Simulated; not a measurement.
# 2H-MoS2 on TaC(111): work function and capacitance

Aim: how a film of 2H-MoS2 changes the work function of TaC(111), and how thick it looks to a field.

Method: plane-wave DFT, PBE-D3(BJ), built-in PAW (set soft_1); PAW set soft_1, in the first sound run; inputs show where later runs differ.

### 1. The structure

The cell holds 7 atoms: 4 Ta and 3 C. Its edges and angles: a = 3.180 Å, b = 3.180 Å, c = 25.674 Å, α = 90.0°, β = 90.0°, γ = 120.0°. Vacuum lies along c.

Structure file:

```cif
data_structure
_symmetry_space_group_name_H-M 'P 1'
_symmetry_Int_Tables_number 1
_cell_length_a 3.1800
_cell_length_b 3.1800
_cell_length_c 25.6738
_cell_angle_alpha 90.000
_cell_angle_beta 90.000
_cell_angle_gamma 120.000
_cell_volume 224.84
loop_
_atom_site_label
_atom_site_type_symbol
_atom_site_fract_x
_atom_site_fract_y
_atom_site_fract_z
_atom_site_occupancy
Ta1 Ta 0.66667 0.33333 0.35055 1
C2 C 0.00000 0.00000 0.40037 1
Ta3 Ta 0.33333 0.66667 0.45018 1
C4 C 0.66667 0.33333 0.50000 1
Ta5 Ta 0.00000 0.00000 0.54982 1
C6 C 0.33333 0.66667 0.59963 1
Ta7 Ta 0.66667 0.33333 0.64945 1
```

### 2. The bare metal

The metal alone, strained to the film's lattice, gives the work function from which the change is counted. The dipole correction removes the false field that a one-sided slab makes across the periodic vacuum, so each face gets a flat vacuum level of its own.

File input.yaml:

```yaml
crystal:
  lattice:
    - [3.18, 0.0, 0.0]
    - [-1.59, 2.753960784, 0.0]
    - [0.0, 0.0, 25.6737859035]
  atoms:
    - { symbol: Ta, position: [0.66666667, 0.33333333, 0.350552117] }
    - { symbol: C, position: [0.0, 0.0, 0.400368078] }
    - { symbol: Ta, position: [0.33333333, 0.66666667, 0.450184039] }
    - { symbol: C, position: [0.66666667, 0.33333333, 0.5] }
    - { symbol: Ta, position: [0.0, 0.0, 0.549815961] }
    - { symbol: C, position: [0.33333333, 0.66666667, 0.599631922] }
    - { symbol: Ta, position: [0.66666667, 0.33333333, 0.649447883] }
kpoints:
  mp_grid: { grid: [12, 12, 1] }
hamiltonian:
  xc: pbe
  dispersion: d3bj
  pseudopotentials: { kind: paw, paw: { folder: soft_1 } }
scf:
  occupations: { method: fermi_dirac, width: 0.1 }
  convergence: { dr2_threshold: 1.0e-09 }
efield:
  axis: 3
  dipole_correction: true
  ramp_position: 0.97
  ramp_width: 0.06
relax:
  f_tol: 0.01
  max_steps: 90
  constraints: [{ sites: [0, 1, 2] }]
output:
  write_potential: true
  write_density: true
  volumetric_format: npy
```

On the command line:

```sh
$ dft run input.yaml --threads 4 --pin off --max-ram 8192MiB --backend cpu --events-out ev --progress --plain --runs-dir out
```

Numbers of over 12 decimals in the logs are rounded to 6 here.

Output:

```text
Engine: dft, x86_64-unknown-linux-gnu
Pseudopotentials: kind: paw
Pseudopotential: Ta, paw, valence charge 13, recommended cutoff 420 eV (normal), soft_1/Ta.paw
Pseudopotential: C, paw, valence charge 4, recommended cutoff 420 eV (normal), soft_1/C.paw
Functional definition: PBE
  parameter kappa = 0.804
  parameter beta = 0.066725
  exchange = pbe_x(kappa = kappa, mu = beta*pi^2/3)
  correlation = pbe_c(beta = beta)
Crystal: 7 atoms, lattice volume = 224.841 Å³
Basis set: ecut = 420 eV, 4405 PW (Γ), exchange–correlation on 48×48×360 points (8 copies of the dense FFT grid, shifted against one another)
Bands: 39, of which v1, the nominal top of the filled ones, is band 32 counted from 1 (31 counted from 0)
Symmetry: 6 space group operations
k-points: 19 of 144 (time reversal used)
Non-local potential: Ta, projectors of the file, l = 0: 3, l = 1: 2, l = 2: 2, l = 3: 1
Non-local potential: C, projectors of the file, l = 0: 2, l = 1: 2, l = 2: 1
PAW form: soft (Blöchl's): semilocal exchange-correlation on the pseudo side does not see the compensation charge
PAW one-centre angular grid: Ta, 590 points (default); XC on 64 Gauss nodes
PAW one-centre angular grid: C, 110 points (default); XC on 64 Gauss nodes
Initial density: superposition of atomic densities (neutral atoms: chi_scale 0, normalization atom)
Initial wavefunctions: pseudopotential atomic-orbital guess
Functional: x = pbe(κ = 0.804, μ = 0.219515), c = pbe(β = 0.066725)
SCF iter   1: F=—  HF=-40497.345711 eV  |F-HF|=—  |Δ(HF+E_count)|=         —  Δρ=8.67e-2  dr2=5.39e1  ethr=3.10e-3  p=0.000 e·Å  D=1.82e-13 V/Å  ΔV_dip=-0.00 eV  dr2_dipole=9.98e-7  V_vac-E_F(+/−)=6.50/6.50 eV  ⟨swp⟩=8.9  Hψ=8098  notcnv=0  defer=10
efield: sawtooth ramp at fractional position 0.9700 (set: `efield.ramp_position`, or a place that a band, a saddle search or an elastic batch's reference lends), width 0.0600; the density the first Hamiltonian is built on has a dipole p = 0.000 e·Å; the dipole correction subtracts the counter field D = 1.82e-13 V/Å, which shifts the + side's vacuum level by -0.00 eV against the − side's; the planar-averaged density in the ramp window peaks in size at 6.6e-7 e/Å³
automatic band count: the SCF goes on with 46 bands, as 39 were too few: the levels above may hold too much charge
preconditioner: auto → LDOS  [metal: Δε(μ)=0.026 eV  Ē_g=9.598 eV  σ=0.100 eV  W_gap=0.06  n_scr=18 (ndim 8)  ℏωp=14.0 eV  f_vac=0.533  D(μ)=3.61/eV (n_scr^D=12)  β→1.0]
SCF iter   2: F=—  HF=-40491.867962 eV  |F-HF|=—  |Δ(HF+E_count)|=    5.48e0  Δρ=5.79e-2  dr2=1.39e1  ethr=3.10e-3  p=0.000 e·Å  D=4.03e-5 V/Å  ΔV_dip=-0.00 eV  dr2_dipole=2.79e-5  V_vac-E_F(+/−)=4.87/4.87 eV  ⟨swp⟩=4.9  Hψ=2588  notcnv=0  defer=30
SCF iter   3: F=—  HF=-40489.663729 eV  |F-HF|=—  |Δ(HF+E_count)|=    2.20e0  Δρ=8.89e-3  dr2=2.85e-1  ethr=3.10e-3  p=0.000 e·Å  D=3.13e-5 V/Å  ΔV_dip=-0.00 eV  dr2_dipole=1.78e-6  V_vac-E_F(+/−)=5.00/5.00 eV  ⟨swp⟩=4.3  Hψ=2256  notcnv=0  defer=43
SCF iter   4: F=—  HF=-40489.633151 eV  |F-HF|=—  |Δ(HF+E_count)|=   3.06e-2  Δρ=3.89e-3  dr2=6.96e-2  ethr=4.45e-4  p=0.000 e·Å  D=4.36e-6 V/Å  ΔV_dip=-0.00 eV  dr2_dipole=8.65e-10  V_vac-E_F(+/−)=4.92/4.92 eV  ⟨swp⟩=2.2  Hψ=1481  notcnv=0  defer=44
SCF iter   5: F=—  HF=-40489.626869 eV  |F-HF|=—  |Δ(HF+E_count)|=   6.28e-3  Δρ=1.32e-3  dr2=4.15e-3  ethr=1.09e-4  p=0.000 e·Å  D=2.68e-6 V/Å  ΔV_dip=-0.00 eV  dr2_dipole=1.62e-8  V_vac-E_F(+/−)=4.84/4.84 eV  ⟨swp⟩=2.2  Hψ=1201  notcnv=0  defer=44
SCF iter   6: F=—  HF=-40489.626503 eV  |F-HF|=—  |Δ(HF+E_count)|=   3.66e-4  Δρ=5.14e-4  dr2=1.03e-3  ethr=6.48e-6  p=0.000 e·Å  D=1.11e-6 V/Å  ΔV_dip=-0.00 eV  dr2_dipole=1.28e-9  V_vac-E_F(+/−)=4.79/4.79 eV  ⟨swp⟩=2.5  Hψ=1309  notcnv=0  defer=44
SCF iter   7: F=—  HF=-40489.626561 eV  |F-HF|=—  |Δ(HF+E_count)|=   5.80e-5  Δρ=1.99e-4  dr2=6.34e-4  ethr=1.61e-6  p=0.000 e·Å  D=6.95e-7 V/Å  ΔV_dip=-0.00 eV  dr2_dipole=2.84e-9  V_vac-E_F(+/−)=4.76/4.76 eV  ⟨swp⟩=2.5  Hψ=1309  notcnv=0  defer=44
SCF iter   8: F=—  HF=-40489.626526 eV  |F-HF|=—  |Δ(HF+E_count)|=   3.53e-5  Δρ=6.52e-5  dr2=1.77e-5  ethr=9.91e-7  p=0.000 e·Å  D=2.47e-7 V/Å  ΔV_dip=-0.00 eV  dr2_dipole=3.04e-12  V_vac-E_F(+/−)=4.75/4.75 eV  ⟨swp⟩=2.1  Hψ=1017  notcnv=0  defer=44
SCF iter   9: F=—  HF=-40489.626538 eV  |F-HF|=—  |Δ(HF+E_count)|=   1.23e-5  Δρ=2.36e-5  dr2=1.90e-6  ethr=2.77e-8  p=0.000 e·Å  D=8.87e-8 V/Å  ΔV_dip=-0.00 eV  dr2_dipole=1.32e-12  V_vac-E_F(+/−)=4.75/4.75 eV  ⟨swp⟩=2.8  Hψ=1501  notcnv=0  defer=44
SCF iter  10: F=—  HF=-40489.626386 eV  |F-HF|=—  |Δ(HF+E_count)|=   1.52e-4  Δρ=9.27e-6  dr2=2.00e-7  ethr=2.97e-9  p=0.000 e·Å  D=9.33e-9 V/Å  ΔV_dip=-0.00 eV  dr2_dipole=5.36e-13  V_vac-E_F(+/−)=4.74/4.74 eV  ⟨swp⟩=2.5  Hψ=1496  notcnv=0  defer=44
SCF iter  11: F=—  HF=-40489.626386 eV  |F-HF|=—  |Δ(HF+E_count)|=   2.67e-8  Δρ=3.36e-6  dr2=3.74e-8  ethr=3.12e-10  p=0.000 e·Å  D=2.75e-8 V/Å  ΔV_dip=-0.00 eV  dr2_dipole=2.10e-12  V_vac-E_F(+/−)=4.74/4.74 eV  ⟨swp⟩=2.5  Hψ=1458  notcnv=0  defer=44
SCF iter  12: F=—  HF=-40489.626386 eV  |F-HF|=—  |Δ(HF+E_count)|=   2.68e-8  Δρ=1.20e-6  dr2=6.34e-9  ethr=5.84e-11  p=-0.000 e·Å  D=-1.20e-9 V/Å  ΔV_dip=0.00 eV  dr2_dipole=1.12e-12  V_vac-E_F(+/−)=4.74/4.74 eV  ⟨swp⟩=2.8  Hψ=1279  notcnv=0  defer=44
SCF iter  13: F=-40489.626386 eV  HF=-40489.626386 eV  |F-HF|=9.60e-10  |Δ(HF+E_count)|=   3.83e-9  Δρ=3.45e-7  dr2=3.00e-10  ethr=1.56e-12  p=0.000 e·Å  D=4.67e-9 V/Å  ΔV_dip=-0.00 eV  dr2_dipole=4.01e-13  V_vac-E_F(+/−)=4.74/4.74 eV  ⟨swp⟩=8.1  Hψ=5601  notcnv=0
SCF 1 converged in 13 iterations: F = -40489.626386 eV  dr2 = 3.00e-10
  greatest PAW one-centre occupation: 0.999 electrons in one spin orbital (limit 2), on the Ta atom at site 2 (counted from 0), in its partial waves of l = 0
relax step   1: F+E_penalty+E_count = -40489.62638628 eV  Δ(F+E_penalty+E_count) = +0.000e0 eV  max|allowed force component| = 1.919e0 eV/Å  Δτ_max = 0.0000 Å  (13 SCF iters, accepted)
Bands: 46, of which v1, the nominal top of the filled ones, is band 32 counted from 1 (31 counted from 0)
Initial density: handed on by an earlier stage of this run
Initial wavefunctions: those handed on with the density
SCF iter   1: F=—  HF=-40489.767809 eV  |F-HF|=—  |Δ(HF+E_count)|=         —  Δρ=1.07e-2  dr2=2.05e0  ethr=3.10e-3  p=-0.000 e·Å  D=-4.51e-8 V/Å  ΔV_dip=0.00 eV  dr2_dipole=3.00e-1  V_vac-E_F(+/−)=4.89/4.89 eV  ⟨swp⟩=5.1  Hψ=2293  notcnv=0  defer=41
[...]
SCF iter  10: F=—  HF=-40489.773978 eV  |F-HF|=—  |Δ(HF+E_count)|=   1.91e-8  Δρ=1.20e-6  dr2=7.30e-9  ethr=5.33e-11  p=0.003 e·Å  D=2.48e-3 V/Å  ΔV_dip=-0.06 eV  dr2_dipole=1.07e-10  V_vac-E_F(+/−)=4.69/4.75 eV  ⟨swp⟩=2.8  Hψ=1442  notcnv=0  defer=44
SCF iter  11: F=—  HF=-40489.773978 eV  |F-HF|=—  |Δ(HF+E_count)|=   2.86e-9  Δρ=4.97e-7  dr2=1.90e-9  ethr=1.14e-11  p=0.003 e·Å  D=2.49e-3 V/Å  ΔV_dip=-0.06 eV  dr2_dipole=2.45e-10  V_vac-E_F(+/−)=4.69/4.75 eV  ⟨swp⟩=2.2  Hψ=1127  notcnv=0  defer=44
SCF iter  12: F=-40489.773978 eV  HF=-40489.773978 eV  |F-HF|=3.71e-10  |Δ(HF+E_count)|=   2.78e-9  Δρ=2.79e-7  dr2=2.95e-10  ethr=1.56e-12  p=0.003 e·Å  D=2.49e-3 V/Å  ΔV_dip=-0.06 eV  dr2_dipole=4.84e-12  V_vac-E_F(+/−)=4.69/4.75 eV  ⟨swp⟩=9.4  Hψ=4912  notcnv=0
SCF 3 converged in 12 iterations: F = -40489.773978 eV  dr2 = 2.95e-10
relax step   3: F+E_penalty+E_count = -40489.77397843 eV  Δ(F+E_penalty+E_count) = -1.476e-1 eV  max|allowed force component| = 3.030e-1 eV/Å  Δτ_max = 0.0842 Å  (12 SCF iters, accepted)
SCF iter   1: F=—  HF=-40489.778665 eV  |F-HF|=—  |Δ(HF+E_count)|=         —  Δρ=9.59e-4  dr2=5.59e-3  ethr=2.56e-4  p=0.003 e·Å  D=2.49e-3 V/Å  ΔV_dip=-0.06 eV  dr2_dipole=1.41e-4  V_vac-E_F(+/−)=4.69/4.75 eV  ⟨swp⟩=2.1  Hψ=1358  notcnv=0  defer=42
efield: sawtooth ramp at fractional position 0.9700 (set: `efield.ramp_position`, or a place that a band, a saddle search or an elastic batch's reference lends), width 0.0600; the density the first Hamiltonian is built on has a dipole p = 0.003 e·Å; the dipole correction subtracts the counter field D = 2.49e-3 V/Å, which shifts the + side's vacuum level by -0.06 eV against the − side's; the planar-averaged density in the ramp window peaks in size at 1.8e-6 e/Å³
preconditioner: auto → LDOS  [metal: Δε(μ)=0.035 eV  Ē_g=8.275 eV  σ=0.100 eV  W_gap=0.09  n_scr=18 (ndim 8)  ℏωp=14.0 eV  f_vac=0.541  D(μ)=2.79/eV (n_scr^D=12)  β→1.0]
SCF iter   2: F=—  HF=-40489.779072 eV  |F-HF|=—  |Δ(HF+E_count)|=   4.07e-4  Δρ=1.10e-3  dr2=9.31e-3  ethr=8.73e-6  p=0.003 e·Å  D=2.61e-3 V/Å  ΔV_dip=-0.07 eV  dr2_dipole=2.85e-5  V_vac-E_F(+/−)=4.69/4.76 eV  ⟨swp⟩=2.5  Hψ=1346  notcnv=0  defer=42
SCF iter   3: F=—  HF=-40489.777746 eV  |F-HF|=—  |Δ(HF+E_count)|=   1.33e-3  Δρ=2.95e-4  dr2=6.75e-4  ethr=8.73e-6  p=0.003 e·Å  D=2.78e-3 V/Å  ΔV_dip=-0.07 eV  dr2_dipole=3.26e-6  V_vac-E_F(+/−)=4.69/4.76 eV  ⟨swp⟩=2.3  Hψ=1136  notcnv=0  defer=42
SCF iter   4: F=—  HF=-40489.777640 eV  |F-HF|=—  |Δ(HF+E_count)|=   1.06e-4  Δρ=4.76e-5  dr2=1.76e-5  ethr=1.05e-6  p=0.003 e·Å  D=2.71e-3 V/Å  ΔV_dip=-0.07 eV  dr2_dipole=7.73e-8  V_vac-E_F(+/−)=4.69/4.76 eV  ⟨swp⟩=3.0  Hψ=1254  notcnv=0  defer=42
SCF iter   5: F=—  HF=-40489.777645 eV  |F-HF|=—  |Δ(HF+E_count)|=   5.45e-6  Δρ=1.84e-5  dr2=1.91e-6  ethr=2.74e-8  p=0.003 e·Å  D=2.71e-3 V/Å  ΔV_dip=-0.07 eV  dr2_dipole=8.98e-8  V_vac-E_F(+/−)=4.69/4.76 eV  ⟨swp⟩=2.4  Hψ=1302  notcnv=0  defer=42
SCF iter   6: F=—  HF=-40489.777493 eV  |F-HF|=—  |Δ(HF+E_count)|=   1.52e-4  Δρ=5.94e-6  dr2=1.04e-7  ethr=2.99e-9  p=0.003 e·Å  D=2.71e-3 V/Å  ΔV_dip=-0.07 eV  dr2_dipole=5.88e-10  V_vac-E_F(+/−)=4.69/4.76 eV  ⟨swp⟩=2.3  Hψ=1260  notcnv=0  defer=42
SCF iter   7: F=—  HF=-40489.777493 eV  |F-HF|=—  |Δ(HF+E_count)|=   8.70e-8  Δρ=2.26e-6  dr2=1.89e-8  ethr=1.63e-10  p=0.003 e·Å  D=2.71e-3 V/Å  ΔV_dip=-0.07 eV  dr2_dipole=3.38e-9  V_vac-E_F(+/−)=4.69/4.76 eV  ⟨swp⟩=2.7  Hψ=1502  notcnv=0  defer=42
SCF iter   8: F=—  HF=-40489.777493 eV  |F-HF|=—  |Δ(HF+E_count)|=   1.99e-8  Δρ=1.09e-6  dr2=3.61e-9  ethr=2.95e-11  p=0.003 e·Å  D=2.71e-3 V/Å  ΔV_dip=-0.07 eV  dr2_dipole=5.41e-12  V_vac-E_F(+/−)=4.69/4.76 eV  ⟨swp⟩=2.1  Hψ=1150  notcnv=0  defer=42
SCF iter   9: F=-40489.777493 eV  HF=-40489.777493 eV  |F-HF|=2.26e-10  |Δ(HF+E_count)|=   5.14e-9  Δρ=3.18e-7  dr2=4.76e-10  ethr=1.56e-12  p=0.003 e·Å  D=2.71e-3 V/Å  ΔV_dip=-0.07 eV  dr2_dipole=3.33e-13  V_vac-E_F(+/−)=4.69/4.76 eV  ⟨swp⟩=9.9  Hψ=5233  notcnv=0
SCF 4 converged in 9 iterations: F = -40489.777493 eV  dr2 = 4.76e-10
relax step   4: F+E_penalty+E_count = -40489.77749304 eV  Δ(F+E_penalty+E_count) = -3.515e-3 eV  max|allowed force component| = 4.712e-3 eV/Å  Δτ_max = 0.0144 Å  (9 SCF iters, accepted)
NSCF: frozen V_eff on 19 k-points
the band table was solved once a step of the walk had ended and its energy, with any forces and stress, was formed, with the checks that follow a solve (5041 applications of the Hamiltonian). They found nothing against the state; the energy, forces and stress were not computed again (output.eigenvalues in the input reference)
WARN: The output density's exchange-correlation potential varies sharply where the density is thin. Do not read a vacuum level from v_tot or v_xc, or from such a field of the output density. On a cell that repeats whose density bears no net charge and no dipole along the vacuum's axis use v_es (v_loc + v_h of the components); under efield.dipole_correction with no amplitude use v_es + v_field, which holds any externa [...]
SCF converged after 9 iterations
Free energy (F): -40489.777493 eV
Harris-Foulkes:  -40489.777493 eV  (|F-HF|=2.26e-10)
Internal energy: -40489.683823 eV  (E = F + TS)
E sigma→0 (E₀):  -40489.730658 eV
Entropy (-TS):   -0.093670 eV (-13.381 meV/atom)
Fermi energy:    4.496767 eV
Dipole field:    D = 0.002711 V/Å  (p = 0.003369 e·Å, saw-weighted, corrected)
Work function:   Φ+ = 4.6881 eV   Φ− = 4.7577 eV
Levels:          The Fermi level and band energies are counted from a zero that moves with the ramp; work functions are not
--- Per-component energies (eV) ---
  E_band       = -1264.453166
  E_kinetic    = 1820.683692
  E_local      = -73872.712237  (includes V_loc(G=0)·N_el)
  E_nonlocal   = 26.131618
  E_hartree    = 36150.586962
  E_xc         = -1423.452328
  E_vxc        = -1105.202149  (∫ρ·V_xc dr)
  E_paw        = -33517.800160  (= ΣΔE_a)
  E_vpaw       = -434.528239  (= ΣTr[D̂ρ^β])
  E_aug_tail   = 0.000441  (compensation charges beyond the density's cutoff)
  E_efield     = 0.000005  (sawtooth field / dipole correction)
  E_vefield    = 0.000244  (∫n·V_field dr)
  E_ewald      = 30329.419474
  E_disp       = -2.541289  (pairwise vdW)
  E_smearing   = -0.093670  (= −TS)
  E_closure    = -0.000000  (closes the sum)
  Σ components = -40489.777493   (vs F -40489.777493, Δ=0.00e0)
--- Forces (eV/Å), atoms counted from 1 ---
  atom   1  Ta     0.00000000    -0.00000000     1.79111622
  atom   2  C      0.00000000     0.00000000    -0.98662026
  atom   3  Ta     0.00000000     0.00000000    -0.81112155
  atom   4  C      0.00000000    -0.00000000     0.00067933
  atom   5  Ta     0.00000000    -0.00000000    -0.00303964
  atom   6  C      0.00000000    -0.00000000     0.00471205
  atom   7  Ta     0.00000000     0.00000000     0.00426927
  max |Σ_I F_I| component: 4.58e-6 eV/Å
--- Band table (eV; the first three rows and the last of 19) ---
  k-point 0: bands = [... 28 lower, 3.2226, 3.6942, 3.6942, 3.8191, 3.9945, 4.8687, 4.8687, 5.5116, ... 10 higher]
  k-point 1: bands = [... 28 lower, 3.1483, 3.4979, 3.7823, 3.9100, 4.1333, 4.7043, 4.9089, 5.1800, ... 10 higher]
  k-point 2: bands = [... 28 lower, 2.5833, 3.3819, 3.5525, 4.1172, 4.4633, 4.7402, 5.2263, 5.2766, ... 10 higher]
  k-point 18: bands = [... 28 lower, 3.6603, 3.8343, 4.1784, 4.1939, 5.5034, 6.1260, 6.1951, 6.4969, ... 10 higher]
--- Relaxed structure (4 steps of the walk, 3 accepted, 0 SCFs on fresh bases) ---
  F+E_penalty+E_count = -40489.77749304 eV   max|allowed force component| = 4.712e-3 eV/Å
  atoms:
    - { symbol: Ta, position: [0.666667, 0.333333, 0.350552] }
    - { symbol: C, position: [5.211250928537754e-17, 5.286776313154905e-17, 0.400368] }
    - { symbol: Ta, position: [0.333333, 0.666667, 0.450184] }
    - { symbol: C, position: [0.666667, 0.333333, 0.500733] }
    - { symbol: Ta, position: [5.211250928537754e-17, 5.286776313154905e-17, 0.551740] }
    - { symbol: C, position: [0.333333, 0.666667, 0.602013] }
    - { symbol: Ta, position: [0.666667, 0.333333, 0.646307] }
```

The job ended after 14 s (4 threads of Intel Xeon Platinum 8488C (Sapphire Rapids), shared host; peak memory 0.7 GiB; 55 s of CPU time).

The steps of the relaxation:

```
step  energy less that of the first step (eV)  largest force component (eV/Å)
   1                                   0.0000                          1.9186
   2                                   0.0027                          2.0514
   3                                  -0.1476                          0.3029
   4                                  -0.1511                          0.0047
```

Relaxation step 2 was tried and not accepted.

The run keeps the 6 symmetry operations that it works with, so distortions that break them were not tested.

The atoms that moved most (Å):

```
atom     dx     dy      dz  length
 Ta7  0.000  0.000  -0.081   0.081
  C6  0.000  0.000   0.061   0.061
 Ta5  0.000  0.000   0.049   0.049
  C4  0.000  0.000   0.019   0.019
```

Numbers from this step:

```
energy at zero smearing        : -40489.7307 eV
work function, upper face      : 4.688 eV
work function, lower face      : 4.758 eV
dipole along the normal        : 0.003369 e·Å
step between the vacuum levels : -0.06960 eV
```

Running mean over 2.558 and then 6.263 Å of the planar mean; the ramp of the sawtooth is left out. Electron's electrostatic potential energy less the Fermi level against z:

z (Å), electron's electrostatic potential energy less the Fermi level (eV) and a bar from the least value:
```
      3.0        4.7 ##############################
      3.5        4.7 ##############################
      4.0        4.6 ##############################
      4.5        4.2 #############################
      5.0        3.6 ############################
      5.5        2.7 ##########################
      6.0        1.6 ########################
      6.5        0.4 ######################
      7.0       -0.9 ####################
      7.5       -2.2 #################
      8.0       -3.5 ###############
      8.5       -4.8 #############
      9.0       -6.1 ##########
      9.5       -7.4 ########
     10.0       -8.6 ######
     10.5       -9.7 ####
     11.0      -10.5 ##
     11.5      -11.0 #
     12.0      -11.4 
     12.5      -11.6 
     13.0      -11.7 
     13.5      -11.6 
     14.0      -11.4 #
     14.5      -10.9 #
     15.0      -10.1 ###
     15.5       -9.1 #####
     16.0       -7.9 #######
     16.5       -6.6 #########
     17.0       -5.3 ############
     17.5       -4.0 ##############
     18.0       -2.7 ################
     18.5       -1.4 ###################
     19.0        0.0 #####################
     19.5        1.3 ########################
     20.0        2.4 ##########################
     20.5        3.4 ############################
     21.0        4.1 #############################
     21.5        4.5 ##############################
     22.0        4.6 ##############################
     22.5        4.7 ##############################
```

The relaxation took 4 steps and lowered the energy by 0.15 eV; the largest force on the free atoms ends at 0.0047 eV/Å.

The work function of the upper face is 4.69 eV.

(Part 1 of 5 ends here.)

[Logs are printed without paths, hosts, clocks, repeated set-up lines and the standing remarks that a program may print on its own settings, such as how far it seeks lower states.]

[Hosts, paths, dates, database ids (printed as entryN), source tags and the programs' standing remarks are cut or masked in the printed files.]

[Maps of the electrostatic potential energy from the program leave out the sawtooth potential of an applied field or a dipole correction, so their vacuum need not be flat; planar profiles and work functions include it.]
